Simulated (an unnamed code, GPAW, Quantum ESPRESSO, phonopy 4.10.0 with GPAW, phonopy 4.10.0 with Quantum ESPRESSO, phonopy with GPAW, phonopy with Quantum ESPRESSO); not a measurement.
# LiSc (Pm-3m): modes at Γ in several programs

Aim: the zone-centre modes of LiSc (Pm-3m) from the forces on displaced atoms, in more than one program.

Calculated with Quantum ESPRESSO 7.5; DFT LDA, plane waves, GBRV ultrasoft pseudopotentials (first level).

Report form: the programs' logs are mostly left out.

The structure was built from a prototype and need not be the compound's stable phase.

## Step 1: Set-up

The structure is cubic, space group Pm-3m (No. 221). Conventional cell: a = 3.231 Å, b = 3.231 Å, c = 3.231 Å, α = 90.00°, β = 90.00°, γ = 90.00°. Sc has 8 Li at 2.80 Å nearest. Nearest to Li lie 8 Sc at 2.80 Å. Farther neighbours are not listed.

## Step 2: A probe with smearing

A cheap run with smearing and empty bands tells whether the crystal has a gap, which sets the smearing width and the k meshes later on.

This step: DFT LDA, scalar-relativistic, plane waves, PAW; PAW set soft_1 (unnamed code).

File input.yaml:

```yaml
crystal:
  lattice:
    - [3.23133, 0.0, 0.0]
    - [0.0, 3.23133, 0.0]
    - [0.0, 0.0, 3.23133]
  atoms:
    - { symbol: Sc, position: [0.5, 0.5, 0.5] }
    - { symbol: Li, position: [0.0, 0.0, 0.0] }
kpoints:
  mp_grid: { grid: [6, 6, 6] }
hamiltonian:
  xc: lda
  pseudopotentials: { kind: paw, paw: { folder: soft_1 }, xc_functional: pbe }
scf:
  occupations: { method: gaussian, width: 0.1 }
output:
  forces: true
  stress: true
  eigenvalues: true
```

On the command line:

```bash
dft run input.yaml --threads 2 --pin off --max-ram 5120MiB --backend cpu --events-out ev --progress --plain --runs-dir out
```

Wall time 0.39 s (2 threads of Arm Neoverse V2, shared host); peak memory 0.26 GiB.

Numbers from this step:

| Item | Value |
| --- | --- |
| pressure | 7.893 GPa |
| volume per atom | 16.87 Å³ |
| gap on the k-mesh | 0 eV |

No gap opens on this mesh, so smearing is kept; the start stands at 7.9 GPa.

## Step 3: The level's own cell, Quantum ESPRESSO LDA

A level has its own equilibrium cell, which is sought here; levels that aren't relaxed below take the first one's cell. Plane waves with GBRV ultrasoft potentials: the basis doesn't move with the atoms and converges with the cutoff.

This step: DFT LDA, plane waves, GBRV ultrasoft pseudopotentials (Quantum ESPRESSO 7.5).

File relax.py:

```python
import os
import numpy as np
from ase.io import read, write
from ase.calculators.espresso import Espresso, EspressoProfile
from ase.constraints import FixSymmetry
from ase.optimize import BFGS
from ase.filters import FrechetCellFilter

def calculator(label):
    return Espresso(profile=EspressoProfile(command='mpirun -n 2 pw.x -nk 2', pseudo_dir=os.path.abspath('pseudo')), directory=label,
                    pseudopotentials={'Sc': 'Sc.upf', 'Li': 'Li.upf'}, kpts=(14, 14, 14),
                    input_data=dict(ecutwfc=61.0, ecutrho=366.0, occupations='smearing', smearing='fd', degauss=0.00735, conv_thr=1e-10,
                                    mixing_beta=0.7, electron_maxstep=200, tprnfor=True, tstress=True))

atoms = read('POSCAR')
atoms.set_constraint(FixSymmetry(atoms, symprec=1e-3))
atoms.calc = calculator('relax')
opt = BFGS(FrechetCellFilter(atoms), trajectory='relax.traj')
if not opt.run(fmax=0.002, steps=80):
    raise RuntimeError('relaxation not converged')
print('cell', atoms.cell.cellpar().round(4), 'volume per atom', round(atoms.get_volume() / len(atoms), 4))
```

File POSCAR:

```
Sc Li
 1.0000000000000000
     3.2313299999999998    0.0000000000000000    0.0000000000000000
     0.0000000000000000    3.2313299999999998    0.0000000000000000
     0.0000000000000000    0.0000000000000000    3.2313299999999998
 Sc  Li 
   1   1
Direct
  0.5000000000000000  0.5000000000000000  0.5000000000000000
  0.0000000000000000  0.0000000000000000  0.0000000000000000
```

On the command line:

```bash
python relax.py
```

Relaxation path:

| step | energy less that of the first step (eV) | volume (Å³) |
| --- | --- | --- |
| 1 | 0.0000 | 33.74 |
| 2 | -0.0279 | 34.35 |
| 3 | -0.1203 | 38.69 |
| 4 | -0.1212 | 39.14 |
| 5 | -0.1212 | 39.19 |

| conventional cell, symmetrised | before | after | change |
| --- | --- | --- | --- |
| a (Å) | 3.231 | 3.397 | +5.1 % |
| b (Å) | 3.231 | 3.397 | +5.1 % |
| c (Å) | 3.231 | 3.397 | +5.1 % |
| volume (Å³/atom) | 16.87 | 19.59 | +16.1 % |

Final coordinates:

```
Sc Li
1.0
     3.39667    0.00000    0.00000
     0.00000    3.39667    0.00000
     0.00000    0.00000    3.39667
Sc Li
1 1
Direct
  0.50000 0.50000 0.50000
  0.00000 0.00000 0.00000
```

Worked out from the results:

| Property | Result |
| --- | --- |
| volume per atom | 19.59 Å³ |

The cutoff is raised for this step, since the stress converges more slowly than the forces and a low one would shrink the cell.

## Step 4: Forces on displaced atoms, Quantum ESPRESSO LDA (own cell)

At the zone centre all cells move alike, so single atoms of the unit cell are moved, by 0.02 Å along the few directions that symmetry leaves unlike.

File forces.py:

```python
import os
import numpy as np
from ase.io import read, write
from ase.calculators.espresso import Espresso, EspressoProfile
from glob import glob

def calculator(label):
    return Espresso(profile=EspressoProfile(command='mpirun -n 2 pw.x -nk 2', pseudo_dir=os.path.abspath('pseudo')), directory=label,
                    pseudopotentials={'Sc': 'Sc.upf', 'Li': 'Li.upf'}, kpts=(14, 14, 14),
                    input_data=dict(ecutwfc=45.0, ecutrho=270.0, occupations='smearing', smearing='fd', degauss=0.00735, conv_thr=1e-10,
                                    mixing_beta=0.7, electron_maxstep=200, tprnfor=True, tstress=False))

forces = []
for name in sorted(glob('POSCAR-*')):
    atoms = read(name, format='vasp')
    atoms.calc = calculator(name.replace('POSCAR', 'disp'))
    forces.append(atoms.get_forces())
    print(name, 'energy', round(atoms.get_potential_energy(), 6), 'eV  largest force', round(float(abs(forces[-1]).max()), 5), 'eV/A', flush=True)
np.save('forces.npy', np.array(forces))
```

File POSCAR:

```
Sc Li
 1.0000000000000000
     3.3966748999999985    0.0000000000000000    0.0000000000000000
     0.0000000000000000    3.3966748999999985    0.0000000000000000
     0.0000000000000000    0.0000000000000000    3.3966748999999985
 Sc  Li 
   1   1
Direct
  0.5000000000000000  0.5000000000000000  0.5000000000000000
  0.0000000000000000  0.0000000000000000  0.0000000000000000
```

File displace.py:

```python
import phonopy
from phonopy.interface.calculator import read_crystal_structure, write_supercells_with_displacements

cell, info = read_crystal_structure('POSCAR', interface_mode='vasp')
ph = phonopy.Phonopy(cell, supercell_matrix=[1, 1, 1], primitive_matrix='P')
ph.generate_displacements(distance=0.02)
write_supercells_with_displacements('vasp', ph.supercell, ph.supercells_with_displacements)
ph.save('phonopy_disp.yaml')
print(len(ph.supercells_with_displacements), 'displaced supercells of', len(ph.supercell), 'atoms')
```

On the command line:

```bash
python displace.py
python forces.py
```

The largest force component is 0.061 eV/Å. The forces are taken at 45 Ry, well under the cutoff of the relaxation, so they carry a larger basis error.

## Step 5: From forces to phonons, Quantum ESPRESSO LDA (own cell)

Forces over shifts give the constants, symmetry fills in the rest, and the drift of the forces is removed so that the acoustic modes vanish at Γ.

File phonons.py:

```python
import numpy as np
import phonopy

ph = phonopy.load('phonopy_disp.yaml', produce_fc=False, is_nac=False)
f = np.load('forces.npy')
ph.forces = f - f.mean(axis=1, keepdims=True)
ph.produce_force_constants()
ph.symmetrize_force_constants()
ph.run_qpoints([[0, 0, 0]])
print('THz', np.round(ph.qpoints.frequencies[0], 3))
ph.set_irreps([0, 0, 0], degeneracy_tolerance=0.05)
ph.show_irreps()
```

On the command line:

```bash
python phonons.py
```

Worked out from the results:

* highest optical zone-centre mode (no LO-TO term): 370.9 cm⁻¹
* lowest optical zone-centre mode: 370.9 cm⁻¹

No LO-TO term; unit eigenvectors of the mass-weighted matrix. The modes at Γ (shares of kinetic energy by element, %):

```csv
mode,frequency (cm⁻¹),symmetry,Sc %,Li %
1,0.0,T1u,87,13
2,0.0,T1u,87,13
3,0.0,T1u,87,13
4,370.9,T1u,13,87
5,370.9,T1u,13,87
6,370.9,T1u,13,87
```

Displacements in mode 6 (370.9 cm⁻¹), the largest set to 1:
```
Sc1  0.00  0.00 -0.15
Li2  0.00  0.00  1.00
```

The lowest optical mode at Γ lies at 371 cm⁻¹.

## Step 6: Forces on displaced atoms, GPAW LDA

Plane waves don't move with the atoms and converge with the cutoff; the PAW setups add fixed atomic parts.

This step: DFT LDA, scalar-relativistic, plane waves, GPAW PAW setups (GPAW 26.7.0).

File forces.py:

```python
import os
import numpy as np
from ase.io import read, write
from gpaw import GPAW, PW, FermiDirac
from glob import glob
from ase.parallel import parprint, world

def calculator(label):
    return GPAW(mode=PW(650), xc='LDA', kpts={'size': (12, 12, 12), 'gamma': True}, occupations=FermiDirac(0.1),
                convergence={'forces': 1e-4, 'density': 1e-7}, maxiter=200, txt=label + '.txt')

forces = []
for name in sorted(glob('POSCAR-*')):
    atoms = read(name, format='vasp')
    atoms.calc = calculator(name.replace('POSCAR', 'disp'))
    forces.append(atoms.get_forces())
    parprint(name, 'energy', round(atoms.get_potential_energy(), 6), 'eV  largest force', round(float(abs(forces[-1]).max()), 5), 'eV/A', flush=True)
if world.rank == 0:
    np.save('forces.npy', np.array(forces))
```

POSCAR is that of step 4.

displace.py is that of step 4.

On the command line:

```bash
python displace.py
mpirun -n 2 gpaw python forces.py
```

Numbers from this step:

* net force left over, by displaced cell: 0, 0 eV/Å

The largest force component is 0.061 eV/Å.

## Step 7: From forces to phonons, GPAW LDA

phonons.py is that of step 5.

On the command line:

```bash
python phonons.py
```

Numbers from this step:

```yaml
highest_optical_zone_centre_mode_no_lo_to_term: 372.5 cm⁻¹
lowest_optical_zone_centre_mode: 372.5 cm⁻¹
```

No LO-TO term; unit eigenvectors of the mass-weighted matrix. Modes at Γ, with each element's share of the kinetic energy:

```csv
mode,frequency (cm⁻¹),symmetry,Sc %,Li %
1,0.0,T1u,87,13
2,0.0,T1u,87,13
3,0.0,T1u,87,13
4,372.5,T1u,13,87
5,372.5,T1u,13,87
6,372.5,T1u,13,87
```

The highest optical mode goes from 370.9 cm⁻¹ in the first level to 372.5 cm⁻¹ in the same cell.

## Step 8: Side by side: Quantum ESPRESSO LDA GBRV ultrasoft 45 (own cell) and GPAW LDA 650

Modes are matched by rank at each shared wavevector, so modes of unlike symmetry can be paired where their order differs.

Numbers from this step:

* root-mean-square difference: 1.51 cm⁻¹
* largest difference: 1.51 cm⁻¹

Mode numbers are those of the first run; the acoustic modes at Γ are left out. Frequencies side by side, by row:

```csv
q (reciprocal lattice),mode,Quantum ESPRESSO LDA GBRV ultrasoft 45 (own cell) (cm⁻¹),GPAW LDA 650 (cm⁻¹)
0 0 0,4,370.9,372.5
0 0 0,5,370.9,372.5
0 0 0,6,370.9,372.5
```

The largest difference on the solved modes is 1.51 cm⁻¹, 0.41 % of the first level's highest frequency.

## Step 9: Displaced cells, GPAW LDA dzp

Atomic orbitals (dzp) on a grid make a smaller and less complete basis than plane waves.

This step: DFT LDA, scalar-relativistic, numerical atomic orbitals (dzp), GPAW PAW setups (GPAW 26.7.0).

forces.py, as its differences from that of step 6:

```diff
@@ -3,3 +3,3 @@
 from ase.io import read, write
-from gpaw import GPAW, PW, FermiDirac
+from gpaw import GPAW, FermiDirac
 from glob import glob
@@ -8,4 +8,4 @@
 def calculator(label):
-    return GPAW(mode=PW(650), xc='LDA', kpts={'size': (12, 12, 12), 'gamma': True}, occupations=FermiDirac(0.1),
-                convergence={'forces': 1e-4, 'density': 1e-7}, maxiter=200, txt=label + '.txt')
+    return GPAW(mode='lcao', basis='dzp', h=0.14, xc='LDA', kpts={'size': (12, 12, 12), 'gamma': True},
+                occupations=FermiDirac(0.1), convergence={'density': 1e-7}, maxiter=200, txt=label + '.txt')
```

POSCAR is that of step 6.

displace.py is that of step 6.

On the command line:

```bash
python displace.py
mpirun -n 2 gpaw python forces.py
```

The run was cut off at its time limit.

The time allotted to this level ran out, so this level gives no phonons.

## Step 10: All levels side by side

Results are set side by side.

Optical modes at the zone centre, no LO-TO term. Levels:

```
                                            level  volume (Å³/atom)  highest (cm⁻¹)  median (cm⁻¹)  lowest optical (cm⁻¹)  imaginary modes
Quantum ESPRESSO LDA GBRV ultrasoft 45 (own cell)             19.59           370.9          370.9                  370.9                0
                                     GPAW LDA 650             19.59           372.5          372.5                  372.5                0
```

The highest mode spans 370.9 to 372.5 cm⁻¹ over the rows.

## Step 11: Results

```yaml
space_group_after_relaxation: Pm-3m
highest_and_lowest_optical_mode_quantum_espresso_lda_gbrv_ultrasoft_45_own_cell: 371 and 371 cm⁻¹
highest_and_lowest_optical_mode_gpaw_lda_650: 372 and 372 cm⁻¹
highest_optical_zone_centre_mode_no_lo_to_term_first_level: 370.9 cm⁻¹
```

With Quantum ESPRESSO LDA the optical modes of LiSc at the zone centre lie at 371 cm⁻¹, so it is stable at Γ. In the first level's cell, GPAW LDA 650 misses Quantum ESPRESSO LDA GBRV ultrasoft 45 by 0.41 % of its highest frequency (root mean square). The levels ran on unlike k meshes (12×12×12 and 14×14×14), which enters the differences in a metal. Where modes are paired by rank, a crossing of modes can hide larger changes than these shares show. No phonons were obtained from GPAW LDA dzp. No row of the table has an imaginary mode at the zone centre; other wavevectors were not solved. These are harmonic frequencies at zero temperature: anharmonic shifts and linewidths and thermal expansion are left out. In a metal the frequencies hang on the k mesh and the smearing, most of all near Kohn anomalies. The unnamed code's run uses PAW files made for PBE under another functional. The structure is a hypothetical one, built on a prototype. The electrons are smeared by 0.1 eV in the forces, which acts like an electron temperature; in a metal or semimetal, modes can move by several per cent with it and with the k mesh.

[Host names and launcher messages were left out of these logs when they were recorded.]

[Logs are printed without paths, hosts, clocks, repeated set-up lines and the standing remarks that a program may print on its own settings, such as how far it seeks lower states.]

[Hosts, paths, dates, database ids (printed as entryN), source tags and the programs' standing remarks are cut or masked in the printed files.]
